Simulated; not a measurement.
## Honeycomb GaAs monolayer in a perpendicular field

Aim: how the honeycomb GaAs monolayer screens a field along its normal, and what the field does to its bands. A positive field points along +c.

Main program and level: unnamed code; plane-wave DFT, PBE-D3(BJ), built-in PAW (set soft_1); PAW set soft_1.

### Step 1. The starting structure

The cell holds 2 atoms: 1 As and 1 Ga. Its edges and angles: a = 4.050 Å, b = 4.050 Å, c = 32.180 Å, α = 90.0°, β = 90.0°, γ = 120.0°. Vacuum lies along c.

### Step 2. Relaxing the slab

The starting cell is a guess, so the in-plane lattice and the atoms are relaxed first, with the slab cut off from its images along the normal.

The input, input.yaml:

```yaml
crystal:
  lattice:
    - [4.05, 0.0, 0.0]
    - [-2.025, 3.5074028853, 0.0]
    - [0.0, 0.0, 32.1799999985]
  atoms:
    - { symbol: As, position: [0.6666666667, 0.3333333333, 0.4909881914] }
    - { symbol: Ga, position: [0.3333333333, 0.6666666667, 0.5090118086] }
  periodic: [true, true, false]
kpoints:
  mp_grid: { grid: [12, 12, 1] }
hamiltonian:
  xc: pbe
  dispersion: d3bj
  pseudopotentials: { kind: paw, paw: { folder: soft_1 } }
scf:
  occupations: { method: fermi_dirac, width: 0.05 }
  convergence: { dr2_threshold: 1.0e-09 }
relax:
  f_tol: 0.004
  max_steps: 90
  cell: {}
output:
  write_potential: true
  write_density: true
  volumetric_format: npy
```

The run is started by

```sh
$ dft run input.yaml --threads 2 --pin off --max-ram 3072MiB --backend cpu --events-out ev --progress --plain --runs-dir out
```

Numbers of over 12 decimals in the logs are rounded to 6 here.

Log:

```text
Warning: relax.cell: scf.convergence.dr2_threshold = 1e-9 eV is looser than the 1.78672889197e-10 eV advised for a relaxation that steers and ends on the stress (1e-10 eV for each atom of the cell: 2, times the square of relax.cell.stress_2d_tol = 0.05 N/m over 10.6 Å (the atoms' height at the walk's start and 5 Å past either face), 4.726e-2 GPa, over a crystal's default 0.05). What an SCF threshold leaves in a stress goes as its square root, and in the free energy as the threshold itself, and one threshold admits the most on a small cell: [figures from the program's tests cut] Set scf.convergence.dr2_threshold to 1.78672889197e-10 eV or tighter. [rest of the remark cut]
Engine: dft, x86_64-unknown-linux-gnu
Pseudopotentials: kind: paw
Pseudopotential: As, paw, valence charge 15, recommended cutoff 420 eV (normal), soft_1/As.paw
Pseudopotential: Ga, paw, valence charge 13, recommended cutoff 420 eV (normal), soft_1/Ga.paw
Functional definition: PBE
  parameter kappa = 0.804
  parameter beta = 0.066725
  exchange = pbe_x(kappa = kappa, mu = beta*pi^2/3)
  correlation = pbe_c(beta = beta)
Crystal: 2 atoms, lattice volume = 457.116 Å³
Basis set: ecut = 420 eV, 8927 PW (Γ), exchange–correlation on 60×60×432 points (8 copies of the dense FFT grid, shifted against one another)
Bands: 18, of which v1, the nominal top of the filled ones, is band 14 counted from 1 (13 counted from 0)
Symmetry: 6 space group operations
Space group: P3m1 (ITA 156), of the structure as read, at distance tolerance 7.7e-5 Å
k-points: 19 of 144 (time reversal used)
Non-local potential: As, projectors of the file, l = 0: 2, l = 1: 2, l = 2: 3, l = 3: 1
Non-local potential: Ga, projectors of the file, l = 0: 2, l = 1: 2, l = 2: 3, l = 3: 1
PAW form: soft (Blöchl's): semilocal exchange-correlation on the pseudo side does not see the compensation charge
PAW one-centre angular grid: As, 590 points (default); XC on 64 Gauss nodes
PAW one-centre angular grid: Ga, 590 points (default); XC on 64 Gauss nodes
Initial density: superposition of atomic densities (neutral atoms: chi_scale 0, normalization atom)
Initial wavefunctions: pseudopotential atomic-orbital guess
Functional: x = pbe(κ = 0.804, μ = 0.219515), c = pbe(β = 0.066725)
SCF iter   1: F=—  HF=-8639.613902 eV  |F-HF|=—  |Δ(HF+E_count)|=         —  Δρ=1.24e-2  dr2=1.21e0  ethr=3.10e-3  ⟨swp⟩=8.9  Hψ=2253  notcnv=0
preconditioner: auto → none  [insulator: Δε(μ)=1.197 eV  Ē_g=14.245 eV  σ=0.050 eV  W_gap=1.00  n_scr=16 (ndim 8)  ℏωp=7.4 eV  f_vac=0.831  D(μ)=0.00/eV (n_scr^D=0)  ε∞_Penn≈1.3]
SCF iter   2: F=—  HF=-8639.498769 eV  |F-HF|=—  |Δ(HF+E_count)|=   1.15e-1  Δρ=7.38e-3  dr2=9.59e-1  ethr=3.10e-3  ⟨swp⟩=5.2  Hψ=937  notcnv=0
SCF iter   3: F=—  HF=-8639.359586 eV  |F-HF|=—  |Δ(HF+E_count)|=   1.39e-1  Δρ=4.53e-3  dr2=2.06e-1  ethr=3.10e-3  ⟨swp⟩=3.9  Hψ=1064  notcnv=0
SCF iter   4: F=—  HF=-8639.329512 eV  |F-HF|=—  |Δ(HF+E_count)|=   3.01e-2  Δρ=1.89e-3  dr2=1.86e-2  ethr=7.35e-4  ⟨swp⟩=3.8  Hψ=727  notcnv=0
SCF iter   5: F=—  HF=-8639.326522 eV  |F-HF|=—  |Δ(HF+E_count)|=   2.99e-3  Δρ=5.34e-4  dr2=6.07e-4  ethr=6.64e-5  ⟨swp⟩=2.9  Hψ=657  notcnv=0
SCF iter   6: F=—  HF=-8639.326768 eV  |F-HF|=—  |Δ(HF+E_count)|=   2.45e-4  Δρ=1.26e-4  dr2=4.32e-5  ethr=2.17e-6  ⟨swp⟩=2.6  Hψ=643  notcnv=0
SCF iter   7: F=—  HF=-8639.326768 eV  |F-HF|=—  |Δ(HF+E_count)|=   2.51e-7  Δρ=4.24e-5  dr2=3.96e-6  ethr=1.54e-7  ⟨swp⟩=2.9  Hψ=642  notcnv=0
SCF iter   8: F=—  HF=-8639.326771 eV  |F-HF|=—  |Δ(HF+E_count)|=   2.86e-6  Δρ=5.38e-6  dr2=1.42e-7  ethr=1.41e-8  ⟨swp⟩=2.2  Hψ=534  notcnv=0
SCF iter   9: F=—  HF=-8639.326785 eV  |F-HF|=—  |Δ(HF+E_count)|=   1.43e-5  Δρ=1.35e-6  dr2=1.02e-8  ethr=5.09e-10  ⟨swp⟩=3.0  Hψ=764  notcnv=0
SCF iter  10: F=-8639.326785 eV  HF=-8639.326785 eV  |F-HF|=7.64e-11  |Δ(HF+E_count)|=   3.37e-9  Δρ=2.92e-7  dr2=2.93e-10  ethr=3.57e-12  ⟨swp⟩=8.8  Hψ=2662  notcnv=0
SCF 1 converged in 10 iterations: F = -8639.326785 eV  dr2 = 2.93e-10
  greatest PAW one-centre occupation: 0.999 electrons in one spin orbital (limit 2), on the As atom at site 0 (counted from 0), in its partial waves of l = 2
relax step   1: F+E_penalty+E_count = -8639.32678504 eV  Δ(F+E_penalty+E_count) = +0.000e0 eV  max|allowed force component| = 1.722e-2 eV/Å  Δτ_max = 0.0000 Å  P = -0.439 N/m  Ω = 457.116 Å³  fix = [c, alpha, beta]  reactions: c -0.000 N/m  (10 SCF iters, accepted)
Crystal: 2 atoms, lattice volume = 454.001 Å³
Basis set: ecut = 420 eV, 8891 PW (Γ), exchange–correlation on 60×60×432 points (8 copies of the dense FFT grid, shifted against one another)
Initial density: handed on by an earlier stage of this run
Initial wavefunctions: those handed on with the density
iter 1 solved again at ethr=7.68e-7 eV; its pass at ethr=3.10e-3 eV (dr2=2.15e-4 eV) is discarded
SCF iter   1: F=—  HF=-8639.328772 eV  |F-HF|=—  |Δ(HF+E_count)|=         —  Δρ=1.69e-4  dr2=2.30e-4  ethr=7.68e-7  ⟨swp⟩=3.4  Hψ=2259  notcnv=0
preconditioner: auto → none  [insulator: Δε(μ)=1.166 eV  Ē_g=14.388 eV  σ=0.050 eV  W_gap=1.00  n_scr=16 (ndim 8)  ℏωp=7.4 eV  f_vac=0.845  D(μ)=0.00/eV (n_scr^D=0)  ε∞_Penn≈1.3]
SCF iter   2: F=—  HF=-8639.328714 eV  |F-HF|=—  |Δ(HF+E_count)|=   5.84e-5  Δρ=8.56e-5  dr2=1.07e-4  ethr=7.68e-7  ⟨swp⟩=2.3  Hψ=502  notcnv=0
SCF iter   3: F=—  HF=-8639.328706 eV  |F-HF|=—  |Δ(HF+E_count)|=   7.89e-6  Δρ=5.69e-5  dr2=7.88e-5  ethr=3.82e-7  ⟨swp⟩=3.1  Hψ=568  notcnv=0
SCF iter   4: F=—  HF=-8639.328689 eV  |F-HF|=—  |Δ(HF+E_count)|=   1.70e-5  Δρ=1.76e-5  dr2=6.09e-7  ethr=2.81e-7  ⟨swp⟩=2.1  Hψ=383  notcnv=0
SCF iter   5: F=—  HF=-8639.328706 eV  |F-HF|=—  |Δ(HF+E_count)|=   1.72e-5  Δρ=5.00e-6  dr2=5.95e-8  ethr=2.18e-9  ⟨swp⟩=3.1  Hψ=609  notcnv=0
SCF iter   6: F=—  HF=-8639.328706 eV  |F-HF|=—  |Δ(HF+E_count)|=   2.40e-8  Δρ=1.30e-6  dr2=6.19e-9  ethr=2.13e-10  ⟨swp⟩=2.7  Hψ=585  notcnv=0
SCF iter   7: F=-8639.328706 eV  HF=-8639.328706 eV  |F-HF|=4.84e-10  |Δ(HF+E_count)|=   1.82e-9  Δρ=4.88e-7  dr2=8.02e-10  ethr=3.57e-12  ⟨swp⟩=10.6  Hψ=2278  notcnv=0
SCF 2 converged in 7 iterations: F = -8639.328706 eV  dr2 = 8.02e-10
relax step   2: F+E_penalty+E_count = -8639.32870627 eV  Δ(F+E_penalty+E_count) = -1.921e-3 eV  max|allowed force component| = 1.745e-2 eV/Å  Δτ_max = 0.0035 Å  P = -0.216 N/m  Ω = 454.001 Å³  energy of the carried Pulay correction = +5.938e-5 eV  fix = [c, alpha, beta]  reactions: c -0.000 N/m  (7 SCF iters, accepted)
Crystal: 2 atoms, lattice volume = 451.281 Å³
Basis set: ecut = 420 eV, 8867 PW (Γ), exchange–correlation on 60×60×432 points (8 copies of the dense FFT grid, shifted against one another)
iter 1 solved again at ethr=4.77e-7 eV; its pass at ethr=3.10e-3 eV (dr2=1.34e-4 eV) is discarded
SCF iter   1: F=—  HF=-8639.329315 eV  |F-HF|=—  |Δ(HF+E_count)|=         —  Δρ=1.38e-4  dr2=1.40e-4  ethr=4.77e-7  ⟨swp⟩=3.3  Hψ=2219  notcnv=0
preconditioner: auto → none  [insulator: Δε(μ)=1.218 eV  Ē_g=14.408 eV  σ=0.050 eV  W_gap=1.00  n_scr=16 (ndim 8)  ℏωp=7.4 eV  f_vac=0.845  D(μ)=0.00/eV (n_scr^D=0)  ε∞_Penn≈1.3]
SCF iter   2: F=—  HF=-8639.329291 eV  |F-HF|=—  |Δ(HF+E_count)|=   2.37e-5  Δρ=6.52e-5  dr2=7.28e-5  ethr=4.77e-7  ⟨swp⟩=2.9  Hψ=570  notcnv=0
SCF iter   3: F=—  HF=-8639.329283 eV  |F-HF|=—  |Δ(HF+E_count)|=   8.42e-6  Δρ=4.39e-5  dr2=3.60e-5  ethr=2.60e-7  ⟨swp⟩=3.2  Hψ=542  notcnv=0
SCF iter   4: F=—  HF=-8639.329277 eV  |F-HF|=—  |Δ(HF+E_count)|=   6.18e-6  Δρ=2.10e-5  dr2=4.48e-6  ethr=1.28e-7  ⟨swp⟩=1.9  Hψ=383  notcnv=0
SCF iter   5: F=—  HF=-8639.329279 eV  |F-HF|=—  |Δ(HF+E_count)|=   1.98e-6  Δρ=7.10e-6  dr2=4.56e-7  ethr=1.60e-8  ⟨swp⟩=2.3  Hψ=527  notcnv=0
SCF iter   6: F=—  HF=-8639.329295 eV  |F-HF|=—  |Δ(HF+E_count)|=   1.63e-5  Δρ=1.27e-6  dr2=6.40e-9  ethr=1.63e-9  ⟨swp⟩=2.4  Hψ=515  notcnv=0
SCF iter   7: F=-8639.329295 eV  HF=-8639.329295 eV  |F-HF|=2.84e-10  |Δ(HF+E_count)|=   5.47e-9  Δρ=4.42e-7  dr2=4.07e-10  ethr=3.57e-12  ⟨swp⟩=10.5  Hψ=2306  notcnv=0
SCF 3 converged in 7 iterations: F = -8639.329295 eV  dr2 = 4.07e-10
relax step   3: F+E_penalty+E_count = -8639.32929504 eV  Δ(F+E_penalty+E_count) = -5.888e-4 eV  max|allowed force component| = 1.106e-2 eV/Å  Δτ_max = 0.0020 Å  P = +0.020 N/m  Ω = 451.281 Å³  energy of the carried Pulay correction = +1.116e-4 eV  fix = [c, alpha, beta]  reactions: c +0.000 N/m  (7 SCF iters, accepted)
[...]
relax step   4: F+E_penalty+E_count = -8639.32931665 eV  Δ(F+E_penalty+E_count) = -2.161e-5 eV  max|allowed force component| = 2.091e-3 eV/Å  Δτ_max = 0.0024 Å  P = +0.001 N/m  Ω = 451.310 Å³  energy of the carried Pulay correction = +1.110e-4 eV  fix = [c, alpha, beta]  reactions: c +0.000 N/m  (6 SCF iters, accepted)
Basis set: ecut = 420 eV, 8867 PW (Γ), exchange–correlation on 54×54×432 points (8 copies of the dense FFT grid, shifted against one another)
Initial wavefunctions: pseudopotential atomic-orbital guess (no wavefunctions were taken with the density)
iter 1 solved again at ethr=2.28e-7 eV; its pass at ethr=3.10e-3 eV (dr2=6.38e-5 eV) is discarded
SCF iter   1: F=—  HF=-8639.329201 eV  |F-HF|=—  |Δ(HF+E_count)|=         —  Δρ=5.27e-6  dr2=4.23e-8  ethr=2.28e-7  ⟨swp⟩=5.0  Hψ=3358  notcnv=0
eigensolver tolerance schedule: the retry pair's looser diagonalisation over-reported the residual by 1506.39 of it (diagonalisation noise at 0.12 of the residual, at the tolerance the schedule requests for it); recorded, not acted on — ethr = c·dr2/N_el stays at c = 1.0e-1
preconditioner: auto → none  [insulator: Δε(μ)=1.232 eV  Ē_g=14.398 eV  σ=0.050 eV  W_gap=1.00  n_scr=16 (ndim 8)  ℏωp=7.4 eV  f_vac=0.845  D(μ)=0.00/eV (n_scr^D=0)  ε∞_Penn≈1.3]
SCF iter   2: F=—  HF=-8639.329207 eV  |F-HF|=—  |Δ(HF+E_count)|=   6.06e-6  Δρ=4.32e-6  dr2=3.91e-8  ethr=1.51e-10  ⟨swp⟩=3.9  Hψ=924  notcnv=0
SCF iter   3: F=—  HF=-8639.329207 eV  |F-HF|=—  |Δ(HF+E_count)|=   1.24e-8  Δρ=1.20e-6  dr2=3.82e-8  ethr=1.40e-10  ⟨swp⟩=2.2  Hψ=595  notcnv=0
SCF iter   4: F=—  HF=-8639.329207 eV  |F-HF|=—  |Δ(HF+E_count)|=   3.37e-9  Δρ=7.82e-7  dr2=2.14e-8  ethr=1.36e-10  ⟨swp⟩=3.6  Hψ=566  notcnv=0
SCF iter   5: F=-8639.329207 eV  HF=-8639.329207 eV  |F-HF|=4.95e-10  |Δ(HF+E_count)|=   3.86e-9  Δρ=1.89e-7  dr2=5.15e-10  ethr=3.57e-12  ⟨swp⟩=13.7  Hψ=2992  notcnv=0
SCF 5 converged in 5 iterations: F = -8639.329207 eV  dr2 = 5.15e-10
relax step   5: F+E_penalty+E_count = -8639.32920672 eV  Δ(F+E_penalty+E_count) = +1.099e-4 eV  max|allowed force component| = 2.067e-3 eV/Å  Δτ_max = 0.0000 Å  P = +0.001 N/m  Ω = 451.310 Å³  fix = [c, alpha, beta]  reactions: c +0.000 N/m  stress off target by 1.12e-3 N/m on what of the cell is left free  SCF on the basis re-selected at this cell (its energy is not comparable with the rows above)  (5 SCF iters)
basis re-selected at this cell: Δ(F+E_penalty+E_count) = +1.099e-4 eV, ΔP = +0.000 N/m vs the last step (what re-selecting the basis moved, of the pressure what is left beyond the Pulay correction that the steps carried, after the strain that the cell walked since its last selection, with what the two solves' SCF thresholds leave and, on support functions, any second-order correction that the steps lacked; it is no measure of the basis error at this ecutwfc). The dense FFT grid was sized anew with the basis: this SCF ran on 27×27×216 points, the steps before it on 30×30×216, so part of this shift can come from that change (see relax.cell in the input reference). [rest of the remark cut]
SCF converged after 5 iterations
Free energy (F): -8639.329207 eV
Harris-Foulkes:  -8639.329207 eV  (|F-HF|=4.95e-10)
Internal energy: -8639.329207 eV  (E = F + TS)
E sigma→0 (E₀):  -8639.329207 eV
Entropy (-TS):   -0.000000 eV (-0.000 meV/atom)
Fermi energy:    -4.538480 eV
--- Per-component energies (eV) ---
  E_band       = -668.029602
  E_kinetic    = 207.477386
  E_local      = -40966.224529  (includes V_loc(G=0)·N_el)
  E_nonlocal   = -487.921291
  E_hartree    = 20610.676422
  E_xc         = -132.700531
  E_vxc        = -128.121506  (∫ρ·V_xc dr)
  E_paw        = -4002.323652  (= ΣΔE_a)
  E_vpaw       = -514.592450  (= ΣTr[D̂ρ^β])
  E_aug_tail   = -0.000214  (compensation charges beyond the density's cutoff)
  E_ewald      = 16131.952809
  E_disp       = -0.265606  (pairwise vdW)
  E_smearing   = -0.000000  (= −TS)
  E_closure    = 0.000000  (closes the sum)
  Σ components = -8639.329207   (vs F -8639.329207, Δ=0.00e0)
--- Forces (eV/Å), atoms counted from 1 ---
  atom   1  As     0.00000000    -0.00000000     0.00207212
  atom   2  Ga     0.00000000    -0.00000000    -0.00206088
  max |Σ_I F_I| component: 1.12e-5 eV/Å
--- 2D stress c σ (N/m, compression-positive) ---
        0.001122       0.000000       0.000000
        0.000000       0.001122       0.000000
        0.000000       0.000000       0.000000
  P = ½ c Tr σ = 0.0011 N/m
--- Band table (eV; the first three rows and the last of 19) ---
  k-point 0: bands = [... 10 lower, -16.3097, -7.6807, -5.2688, -5.2688, -3.9519, -1.7888, -0.3064, -0.1107]
  k-point 1: bands = [... 10 lower, -16.2442, -7.7114, -6.0090, -5.4049, -3.2452, -1.7030, -0.2592, -0.2082]
  k-point 2: bands = [... 10 lower, -16.0519, -8.1012, -6.6779, -5.7301, -2.6075, -1.5663, -0.1803, 0.0588]
  k-point 18: bands = [... 10 lower, -14.6082, -11.1024, -8.3287, -5.1839, -3.3599, 0.2648, 1.4164, 2.0113]
  the weakly bound empty levels are not read free of the cell's end (no_gap_told)
--- Relaxed structure (4 steps of the walk, 4 accepted, 1 SCFs on fresh bases) ---
  F+E_penalty+E_count = -8639.32920672 eV   max|allowed force component| = 2.067e-3 eV/Å   (the final SCF, on the basis selected at the relaxed cell)
  cell:  # Å, volume = 451.3097 Å³
    - [4.024195, 0.0, 0]
    - [-2.012097, 3.485055, 0]
    - [0, 0, 32.1799999985]
  atoms:
    - { symbol: As, position: [0.666667, 0.333333, 0.490868] }
    - { symbol: Ga, position: [0.333333, 0.666667, 0.509132] }
```

Elapsed: 39 s, on 2 threads of Intel Xeon Platinum 8375C at 2.90GHz (Ice Lake), shared host; peak memory 0.67 GiB.

Step by step:

```csv
step,energy less that of the first step (eV),largest force component (eV/Å),volume (Å³)
1,0.0000,0.0172,457.12
2,-0.0019,0.0174,454.00
3,-0.0025,0.0111,451.28
4,-0.0025,0.0021,451.31
5*,-0.0024,0.0021,451.31
```

Relaxation steps marked * repeat the geometry before them on a plane-wave basis chosen anew for their cell, so energy and pressure can jump there.

The run keeps the 6 symmetry operations that it works with, so distortions that break them were not tested.

| cell as run | before | after | change |
| --- | --- | --- | --- |
| a (Å) | 4.050 | 4.024 | -0.6 % |
| b (Å) | 4.050 | 4.024 | -0.6 % |

The relaxed structure:

```cif
data_structure
_symmetry_space_group_name_H-M 'P 1'
_symmetry_Int_Tables_number 1
_cell_length_a 4.0242
_cell_length_b 4.0242
_cell_length_c 32.1800
_cell_angle_alpha 90.000
_cell_angle_beta 90.000
_cell_angle_gamma 120.000
_cell_volume 451.31
loop_
_atom_site_label
_atom_site_type_symbol
_atom_site_fract_x
_atom_site_fract_y
_atom_site_fract_z
_atom_site_occupancy
As1 As 0.66667 0.33333 0.49087 1
Ga2 Ga 0.33333 0.66667 0.50913 1
```

The lattice constant a goes from 4.050 to 4.024 Å.

[end of part 1 of 2]

[Logs are printed without paths, hosts, clocks, repeated set-up lines and the standing remarks that a program may print on its own settings, such as how far it seeks lower states.]

[Hosts, paths, dates, database ids (printed as entryN), source tags and the programs' standing remarks are cut or masked in the printed files.]

[Maps of the electrostatic potential energy from the program leave out the sawtooth potential of an applied field or a dipole correction, so their vacuum need not be flat; planar profiles and work functions include it.]
